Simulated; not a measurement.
# How many bands does the GW gap of SnSO (1T monolayer (Janus)) need?

Aim: see how the G0W0 gap of SnSO (1T monolayer (Janus)) on PBE moves with empty bands and screening cutoff, and what each rung costs.

Main program and level: unnamed code; G0W0 on PBE, plane waves, PAW; PAW set soft_1.

### Step 1. The structure

The cell holds 3 atoms: 1 Sn, 1 O and 1 S. Cell: a = 3.463 Å, b = 3.463 Å, c = 28.200 Å, α = 90.0°, β = 90.0°, γ = 120.0°. Vacuum lies along c.

As a file:

```cif
data_structure
_symmetry_space_group_name_H-M 'P 1'
_symmetry_Int_Tables_number 1
_cell_length_a 3.4628
_cell_length_b 3.4628
_cell_length_c 28.2000
_cell_angle_alpha 90.000
_cell_angle_beta 90.000
_cell_angle_gamma 120.000
_cell_volume 292.84
loop_
_atom_site_label
_atom_site_type_symbol
_atom_site_fract_x
_atom_site_fract_y
_atom_site_fract_z
_atom_site_occupancy
Sn1 Sn 0.00000 0.00000 0.51054 1
O2 O 0.33333 0.66667 0.54395 1
S3 S 0.66667 0.33333 0.45605 1
```

The structure was relaxed with PBE. The runs that relaxed it are not among those shown. The Coulomb interaction is cut off across the vacuum.

### Step 2. 93 empty bands, screening to 27 eV

G0W0 replaces the xc potential by the self-energy, built once from these orbitals. Only a window of levels is corrected, while the sums run over the empty bands that the input names. This step takes PAW set soft_1 files.

Input file input.yaml:

```yaml
crystal:
  lattice:
    - [3.4627542036, 0.0, 0.0]
    - [-1.7313771018, 2.9988331074, 0.0]
    - [0.0, 0.0, 28.2]
  atoms:
    - { symbol: Sn, position: [0.0, 0.0, 0.5105366103] }
    - { symbol: O, position: [0.3333333333, 0.6666666667, 0.5439475184] }
    - { symbol: S, position: [0.6666666667, 0.3333333333, 0.4560524816] }
  periodic: [true, true, false]
kpoints:
  mp_grid: { grid: [6, 6, 1] }
hamiltonian:
  xc: pbe
  pseudopotentials: { kind: paw, paw: { folder: soft_1 } }
scf:
  occupations: { method: fixed }
gw:
  n_empty_bands: 93
  ecut_chi: 27.0
  qp_bands: [v2, c2]
  qp_kpoints: band_edges
  screening: { model: contour_deformation }
```

Launch:

```
$ dft run input.yaml --threads 4 --pin off --max-ram 17510MiB --backend cpu --events-out ev --progress --plain --runs-dir out
```

Numbers of over 12 decimals in the logs are rounded to 6 here.

Output:

```text
Engine: dft, aarch64-unknown-linux-gnu
Pseudopotentials: kind: paw
Pseudopotential: Sn, paw, valence charge 14, recommended cutoff 420 eV (normal), soft_1/Sn.paw
Pseudopotential: O, paw, valence charge 6, recommended cutoff 420 eV (normal), soft_1/O.paw
Pseudopotential: S, paw, valence charge 6, recommended cutoff 420 eV (normal), soft_1/S.paw
Functional definition: PBE
  parameter kappa = 0.804
  parameter beta = 0.066725
  exchange = pbe_x(kappa = kappa, mu = beta*pi^2/3)
  correlation = pbe_c(beta = beta)
Crystal: 3 atoms, lattice volume = 292.835 Å³
Basis set: ecut = 420 eV, 5741 PW (Γ)
Bands: 17, of which v1, the nominal top of the filled ones, is band 13 counted from 1 (12 counted from 0)
Symmetry: 6 space group operations
Space group: P3m1 (ITA 156), of the structure as read, at distance tolerance 6.6e-5 Å
k-points: 7 of 36 (time reversal used)
Non-local potential: Sn, projectors of the file, l = 0: 2, l = 1: 2, l = 2: 2, l = 3: 1
Non-local potential: O, projectors of the file, l = 0: 2, l = 1: 2, l = 2: 1
Non-local potential: S, projectors of the file, l = 0: 2, l = 1: 2, l = 2: 1
PAW form: soft (Blöchl's): semilocal exchange-correlation on the pseudo side does not see the compensation charge
PAW one-centre angular grid: Sn, 590 points (default); XC on 64 Gauss nodes
PAW one-centre angular grid: O, 110 points (default); XC on 64 Gauss nodes
PAW one-centre angular grid: S, 110 points (default); XC on 64 Gauss nodes
Initial density: superposition of atomic densities (neutral atoms: chi_scale 0, normalization atom)
Initial wavefunctions: pseudopotential atomic-orbital guess
Functional: x = pbe(κ = 0.804, μ = 0.219515), c = pbe(β = 0.066725)
SCF iter   1: F=—  HF=-7495.525170 eV  |F-HF|=—  |Δ(HF+E_count)|=         —  Δρ=4.68e-2  dr2=7.50e0  ethr=3.10e-3  ⟨swp⟩=7.6  Hψ=748  notcnv=0  defer=14
preconditioner: auto → none  [insulator: Δε(μ)=1.372 eV  Ē_g=17.111 eV  n_scr=16 (ndim 8)  ℏωp=11.1 eV  f_vac=0.778  ε∞_Penn≈1.4]
SCF iter   2: F=—  HF=-7495.400069 eV  |F-HF|=—  |Δ(HF+E_count)|=   1.25e-1  Δρ=5.81e-2  dr2=1.34e1  ethr=3.10e-3  ⟨swp⟩=5.9  Hψ=475  notcnv=0  defer=14
SCF iter   3: F=—  HF=-7493.888321 eV  |F-HF|=—  |Δ(HF+E_count)|=    1.51e0  Δρ=1.30e-2  dr2=2.42e0  ethr=3.10e-3  ⟨swp⟩=6.9  Hψ=447  notcnv=0  defer=14
SCF iter   4: F=—  HF=-7493.599909 eV  |F-HF|=—  |Δ(HF+E_count)|=   2.88e-1  Δρ=8.12e-3  dr2=1.57e-1  ethr=3.10e-3  ⟨swp⟩=4.3  Hψ=233  notcnv=0  defer=14
SCF iter   5: F=—  HF=-7493.586187 eV  |F-HF|=—  |Δ(HF+E_count)|=   1.37e-2  Δρ=3.08e-3  dr2=3.04e-2  ethr=6.03e-4  ⟨swp⟩=4.3  Hψ=315  notcnv=0  defer=14
SCF iter   6: F=—  HF=-7493.581899 eV  |F-HF|=—  |Δ(HF+E_count)|=   4.29e-3  Δρ=9.24e-4  dr2=4.10e-3  ethr=1.17e-4  ⟨swp⟩=3.7  Hψ=246  notcnv=0  defer=14
SCF iter   7: F=—  HF=-7493.581334 eV  |F-HF|=—  |Δ(HF+E_count)|=   5.64e-4  Δρ=1.79e-4  dr2=8.95e-5  ethr=1.58e-5  ⟨swp⟩=3.9  Hψ=252  notcnv=0  defer=14
SCF iter   8: F=—  HF=-7493.581381 eV  |F-HF|=—  |Δ(HF+E_count)|=   4.69e-5  Δρ=5.02e-5  dr2=1.47e-5  ethr=3.44e-7  ⟨swp⟩=3.7  Hψ=286  notcnv=0  defer=14
SCF iter   9: F=—  HF=-7493.581379 eV  |F-HF|=—  |Δ(HF+E_count)|=   2.00e-6  Δρ=1.27e-5  dr2=1.10e-6  ethr=5.64e-8  ⟨swp⟩=3.1  Hψ=243  notcnv=0  defer=14
SCF iter  10: F=—  HF=-7493.581379 eV  |F-HF|=—  |Δ(HF+E_count)|=   1.68e-7  Δρ=4.11e-6  dr2=1.29e-7  ethr=4.25e-9  ⟨swp⟩=2.9  Hψ=254  notcnv=0  defer=14
SCF iter  11: F=-7493.581379 eV  HF=-7493.581379 eV  |F-HF|=1.39e-9  |Δ(HF+E_count)|=   2.19e-8  Δρ=8.20e-7  dr2=1.73e-9  ethr=3.85e-10  ⟨swp⟩=17.6  Hψ=920  notcnv=0
SCF 1 converged in 11 iterations: F = -7493.581379 eV  dr2 = 1.73e-9
  greatest PAW one-centre occupation: 0.994 electrons in one spin orbital (limit 2), on the Sn atom at site 0 (counted from 0), in its partial waves of l = 2
NSCF: frozen V_eff on 7 k-points
G₀W₀ screening: q 1/7
[... further progress lines ...]
SCF converged after 11 iterations
Free energy (F): -7493.581379 eV
Harris-Foulkes:  -7493.581379 eV  (|F-HF|=1.39e-9)
Internal energy: -7493.581379 eV  (E = F + TS)
E sigma→0 (E₀):  -7493.581379 eV
Fermi energy:    -6.376692 eV
--- Per-component energies (eV) ---
  E_band       = -474.321342
  E_kinetic    = 441.252954
  E_local      = -36289.032397  (includes V_loc(G=0)·N_el)
  E_nonlocal   = 231.877581
  E_hartree    = 17887.030724
  E_xc         = -284.884008
  E_vxc        = -252.578404  (∫ρ·V_xc dr)
  E_paw        = -5143.145932  (= ΣΔE_a)
  E_vpaw       = -379.905088  (= ΣTr[D̂ρ^β])
  E_aug_tail   = 0.001015  (compensation charges beyond the density's cutoff)
  E_ewald      = 15663.318683
  E_smearing   = -0.000000  (= −TS)
  E_closure    = -0.000000  (closes the sum)
  Σ components = -7493.581379   (vs F -7493.581379, Δ=0.00e0)
--- Band table (eV; the first three rows and the last of 7) ---
  k-point 0: bands = [... 9 lower, -9.0106, -7.9745, -6.3767, -6.3767, -5.5218, -1.7730 (-1.7730°), -0.4259, -0.2252]
  k-point 1: bands = [... 9 lower, -9.2871, -7.8901, -7.6725, -6.5983, -4.6407, -1.5035 (-1.5035°), -0.1905, 0.2080]
  k-point 2: bands = [... 9 lower, -9.8118, -8.8375, -7.6090, -6.9280, -4.1489, -1.8036, 0.1937, 1.2478]
  k-point 6: bands = [... 9 lower, -10.3907, -10.0076, -7.8066, -7.3797, -3.4369, -0.3364, 0.5569, 0.7769]
  ° read free of the cell's end (the report's vacuum.weakly_bound_levels)
--- G₀W₀: contour deformation, 6 samples at zero and on the imaginary axis and 3 off it, 36 q-points, 93 empty bands' worth ---
  eigenvalues of the whole cell's RPA ε∞ on this k-mesh (on a slab, of 1 + 4πα/V) = 1.1336, 2.3313, 2.3313; static W/v taken at q = 0 is 0.613514
  bands read: the sum over 106 bands ends inside a degenerate multiplet in 1 slot, whose members it reads at an even weight; the widest, k=0: bands 106 to 107 (counted from 1) at 1/2 each
  gw.qp_kpoints: band_edges: 5 of 7 stored k-points solved, in 1 pass; an edge of the gap read off the rows below is read off those points alone
    valence top: of the k-points left out ik 4 came nearest to being solved in a further pass, in band 13 (counted from 1, as in the quasiparticle table): it holds the edge there only if its correction is more favourable than any solved in that band by at least 0.865 eV; those differ by 0.162 eV
    conduction bottom: of the k-points left out ik 4 came nearest to being solved in a further pass, in band 14 (counted from 1, as in the quasiparticle table): it holds the edge there only if its correction is more favourable than any solved in that band by at least 1.639 eV; those differ by 0.508 eV
  `?` marks the rows in doubt; gw_qp.tsv's column doubts and the gw_qp event give each row's grounds
    ik  band        ε_KS         Σx   Σc(E_QP)       V_xc       Z   E_QP_lin       E_QP  E_QP is
     0    12     -6.3767   -18.7639     2.3614   -16.2125  0.7267    -6.5694    -6.5666  root
     0    13     -6.3767   -18.7639     2.3614   -16.2125  0.7267    -6.5694    -6.5666  root
     0    14     -5.5218   -10.6825    -2.2350   -14.1375  0.7607    -4.4457    -4.3017  root ?
     0    15     -1.7730    -9.3143    -3.1520   -13.8538  0.7619    -0.5174    -0.3855  root ?
     1    12     -7.6725   -22.0568     3.8089   -17.7669  0.6945    -8.1835    -8.1535  root
     1    13     -6.5983   -19.0076     2.4612   -16.3295  0.7231    -6.8190    -6.8152  root
     1    14     -4.6407   -11.9708    -2.4432   -15.7950  0.7486    -3.3668    -3.2596  root ?
     1    15     -1.5035    -8.6186    -3.2408   -13.3284  0.7573    -0.1649    -0.0345  root ?
     2    12     -7.6090   -22.0946     3.8884   -17.6714  0.6958    -8.1832    -8.1438  root
     2    13     -6.9280   -19.5189     2.6548   -16.6022  0.7172    -7.1957    -7.1898  root
     2    14     -4.1489   -12.4593    -2.6819   -16.7080  0.7431    -2.6611    -2.5822  root
     2    15     -1.8036    -8.0035    -3.2324   -12.5500  0.7543    -0.6371    -0.4893  root ?
     3    12     -7.5468   -21.0796     3.5115   -17.0756  0.7002    -8.0699    -8.0393  root
     3    13     -7.0594   -19.7349     2.7367   -16.7183  0.7148    -7.3464    -7.3393  root
     3    14     -4.5361   -12.0423    -2.5361   -16.0980  0.7493    -3.1124    -3.0165  root
     3    15     -1.4572    -7.8751    -3.3312   -12.5366  0.7605    -0.2600    -0.1268  root ?
     6    12     -7.8066   -22.7927     4.3044   -17.9133  0.6843    -8.4346    -8.3817  root ?
     6    13     -7.3797   -19.9936     2.8866   -16.7550  0.7111    -7.7440    -7.7317  root
     6    14     -3.4369   -13.2659    -2.9481   -17.9420  0.7275    -1.7818    -1.7089  root
     6    15     -0.3364    -8.6525    -3.4903   -13.5906  0.7643     1.0248     1.1113  root
```

Elapsed: 18 s, on 4 threads of Arm Neoverse V1, shared host; peak memory 0.88 GiB.

Numbers from this step:

| Quantity | Value |
| --- | --- |
| bands summed | 106 |
| plane waves in the screening matrix | 113 |
| q-points in the mesh | 36 |
| G0W0 gap on the mesh | 2.265 eV |
| k of the valence top | 0, 0, 0 |
| k of the conduction bottom | 0, 0, 0 |
| starting gap on the mesh | 0.8549 eV |
| Z at the valence top | 0.7267 |
| Z at the conduction bottom | 0.7607 |
| least direct G0W0 gap on the computed points | 2.265 eV |

The gap on the mesh goes from 0.85 eV to 2.26 eV, a correction of +1.41 eV. The program marks an edge row as in doubt. Between the two edge states, bare exchange in place of the xc potential would open the gap by 6.01 eV, and correlation takes back 4.60 eV.

### Step 3. 263 empty bands, screening to 54 eV

Bands and screening cutoff are moved together, since each hides the error of the other.

Edit input.yaml of step 2 so:

```diff
@@ -18,4 +18,4 @@
 gw:
-  n_empty_bands: 93
-  ecut_chi: 27.0
+  n_empty_bands: 263
+  ecut_chi: 54.0
   qp_bands: [v2, c2]
```

Output:

```text
[...]
Crystal: 3 atoms, lattice volume = 292.835 Å³
Basis set: ecut = 420 eV, 5741 PW (Γ)
Bands: 17, of which v1, the nominal top of the filled ones, is band 13 counted from 1 (12 counted from 0)
Symmetry: 6 space group operations
[...]
k-points: 7 of 36 (time reversal used)
[...]
SCF iter   1: F=—  HF=-7495.525170 eV  |F-HF|=—  |Δ(HF+E_count)|=         —  Δρ=4.68e-2  dr2=7.50e0  ethr=3.10e-3  ⟨swp⟩=7.6  Hψ=748  notcnv=0  defer=14
[...]
SCF iter  11: F=-7493.581379 eV  HF=-7493.581379 eV  |F-HF|=1.39e-9  |Δ(HF+E_count)|=   2.19e-8  Δρ=8.20e-7  dr2=1.73e-9  ethr=3.85e-10  ⟨swp⟩=17.6  Hψ=920  notcnv=0
SCF 1 converged in 11 iterations: F = -7493.581379 eV  dr2 = 1.73e-9
[...]
NSCF: frozen V_eff on 7 k-points
G₀W₀ screening: q 1/7
[... further progress lines ...]
SCF converged after 11 iterations
Free energy (F): -7493.581379 eV
[...]
Internal energy: -7493.581379 eV  (E = F + TS)
E sigma→0 (E₀):  -7493.581379 eV
Fermi energy:    -6.376692 eV
[...]
--- Band table (eV; the first three rows and the last of 7) ---
  k-point 0: bands = [... 9 lower, -9.0106, -7.9745, -6.3767, -6.3767, -5.5218, -1.7730 (-1.7730°), -0.4259, -0.2252]
  k-point 1: bands = [... 9 lower, -9.2871, -7.8901, -7.6725, -6.5983, -4.6407, -1.5035 (-1.5035°), -0.1905, 0.2080]
  k-point 2: bands = [... 9 lower, -9.8118, -8.8375, -7.6090, -6.9280, -4.1489, -1.8036, 0.1937, 1.2478]
  k-point 6: bands = [... 9 lower, -10.3907, -10.0076, -7.8066, -7.3797, -3.4369, -0.3364, 0.5569, 0.7769]
  ° read free of the cell's end (the report's vacuum.weakly_bound_levels)
[...]
0    12     -6.3767   -18.7639     2.1027   -16.2125  0.7182    -6.8467    -6.8253  root
     0    13     -6.3767   -18.7639     2.1027   -16.2125  0.7182    -6.8467    -6.8253  root
     0    14     -5.5218   -10.6825    -2.4358   -14.1375  0.7560    -4.7146    -4.5026  root ?
     0    15     -1.7730    -9.3143    -3.3831   -13.8538  0.7580    -0.8006    -0.6166  root ?
     1    12     -7.6725   -22.0568     3.8079   -17.7669  0.6855    -8.1824    -8.1545  root
     1    13     -6.5983   -19.0076     2.2310   -16.3295  0.7146    -7.0667    -7.0453  root
     1    14     -4.6407   -11.9708    -2.6548   -15.7950  0.7420    -3.6170    -3.4713  root ?
     1    15     -1.5035    -8.6186    -3.5329   -13.3284  0.7538    -0.5016    -0.3266  root ?
     2    12     -7.6090   -22.0946     3.9168   -17.6714  0.6862    -8.1468    -8.1154  root
     2    13     -6.9280   -19.5189     2.4670   -16.6022  0.7085    -7.3997    -7.3776  root
     2    14     -4.1489   -12.4593    -2.9342   -16.7080  0.7364    -2.9481    -2.8344  root ?
     2    15     -1.8036    -8.0035    -3.4361   -12.5500  0.7512    -0.9025    -0.6931  root ?
     3    12     -7.5468   -21.0796     3.4824   -17.0756  0.6903    -8.1024    -8.0684  root
     3    13     -7.0594   -19.7349     2.5644   -16.7183  0.7062    -7.5347    -7.5116  root
     3    14     -4.5361   -12.0423    -2.7768   -16.0980  0.7433    -3.3846    -3.2572  root ?
     3    15     -1.4572    -7.8751    -3.5482   -12.5366  0.7571    -0.5447    -0.3439  root ?
     6    12     -7.8066   -22.7927     4.3661   -17.9133  0.6753    -8.3556    -8.3200  root
     6    13     -7.3797   -19.9936     2.7626   -16.7550  0.7013    -7.8821    -7.8558  root
     6    14     -3.4369   -13.2659    -3.2197   -17.9420  0.7190    -2.0522    -1.9804  root
     6    15     -0.3364    -8.6525    -3.7063   -13.5906  0.7594     0.7485     0.8953  root ?
```

Elapsed: 76 s, on 4 threads; peak memory 2.1 GiB.

Numbers from this step:

```
bands summed                                 : 276
plane waves in the screening matrix          : 261
q-points in the mesh                         : 36
G0W0 gap on the mesh                         : 2.323 eV
k of the valence top                         : 0, 0, 0
k of the conduction bottom                   : 0, 0, 0
starting gap on the mesh                     : 0.8549 eV
Z at the valence top                         : 0.7182
Z at the conduction bottom                   : 0.7560
least direct G0W0 gap on the computed points : 2.323 eV
```

Against the run with 6×6×1 mesh, 93 empty bands, screening to 27 eV, PAW set soft_1 files, the gap moves by +0.06 eV.

(Continued in part 2 of 2.)

[Paths, hosts, dates, memory and timing lines, banners, echoed tables and standing remarks are left out of the program output.]

[Logs are printed without paths, hosts, clocks, repeated set-up lines and the standing remarks that a program may print on its own settings, such as how far it seeks lower states.]

[Runs of the session that timed out or met a known fault of the program may be left out.]

[Cells called generated may have been cut or substituted from an entry of the Crystallography Open Database or the Materials Project.]

[Hosts, paths, dates, database ids (printed as entryN), source tags and the programs' standing remarks are cut or masked in the printed files.]
